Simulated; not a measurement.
## 1T-PbCl2 4 layers, AA: dipole of the cell against applied field, fitted and tested on a withheld row

System: 1T-PbCl2 4 layers, AA, 8 Cl and 4 Pb in the cell. Cell as run: a = 4.349, b = 4.349, c = 38.107 Å, angles 90.0, 90.0, 120.0°, 12 atoms. From the study “4-layer 1T-PbCl2 (AA) in a perpendicular field”.

Method: plane-wave DFT, PBE-D3(BJ), built-in PAW (set soft_1); response to a field along the normal, atoms held; PAW set soft_1. The program's warnings: xc potential rough in thin density. Semilocal functionals give gaps that are too small, and excitons are not included. Spin-orbit coupling is left out, which matters for the bands of elements this heavy.

Computed values, one withheld:

```
applied field (V/Å)  dipole of the cell (e·Å)
               -0.1                   -0.1422
                  0                    0.0000
                0.1                    0.1422
                0.2                         ?
                0.3                    0.4268
```

Q: Choose a law, fit it, and give the withheld dipole of the cell (applied field = 0.2 V/Å).

**Law.** In a weak field the induced dipole is proportional to the field, so the points should lie on a straight line whose intercept is the permanent dipole. In symbols, p = c0 + c1 F, with dipole of the cell in e·Å.

**Fit.** Least squares on 4 rows: the means are 0.075 for F and 0.1067 for the value; the sums about the means are Sxx = 0.0875 and Sxy = 0.12447. So c1 = Sxy/Sxx = 1.42251 and c0 = 0.1067 − c1 × 0.075 = 1.1429e-5.

```
applied field (V/Å)  computed       fit  computed − fit
               -0.1   -0.1422  -0.14224         0.00004
                  0    0.0000   0.00001        -0.00001
                0.1    0.1422   0.14226        -0.00006
                0.3    0.4268   0.42676         0.00004
```

The slope, 1.42 e Å²/V, is the response of the cell; times 14.40 eV Å it is a polarisability volume α of 20.5 Å³. Over the cell's area of 16.38 Å², 4πα/A = 15.7 Å, which in a slab model is d (1 − 1/ε).

**Prediction.** At applied field = 0.2 V/Å the law predicts 0.28451 e·Å. The computed value is 0.2845 e·Å, within one unit of its last digit of the prediction. The row lies between fitted rows, so this is an interpolation. The miss is of the size of the rounding of the printed values.

Measured cost of this study's runs, whether or not they are used above (PBE-D3(BJ), PbCl2, 12 atoms, k-mesh 18×18×1, cutoff 420 eV), all on 4 threads of Intel Xeon Platinum 8375C at 2.90GHz (Ice Lake), shared host:

| run | runs | wall time |
| --- | --- | --- |
| SCF, bands and DOS | 1 | 60 s |
| SCF and bands | 4 | 56 to 65 s each |

[Logs are printed without paths, hosts, clocks, repeated set-up lines and the standing remarks that a program may print on its own settings, such as how far it seeks lower states.]

[Hosts, paths, dates, database ids (printed as entryN), source tags and the programs' standing remarks are cut or masked in the printed files.]

[Maps of the electrostatic potential energy from the program leave out the sawtooth potential of an applied field or a dipole correction, so their vacuum need not be flat; planar profiles and work functions include it.]
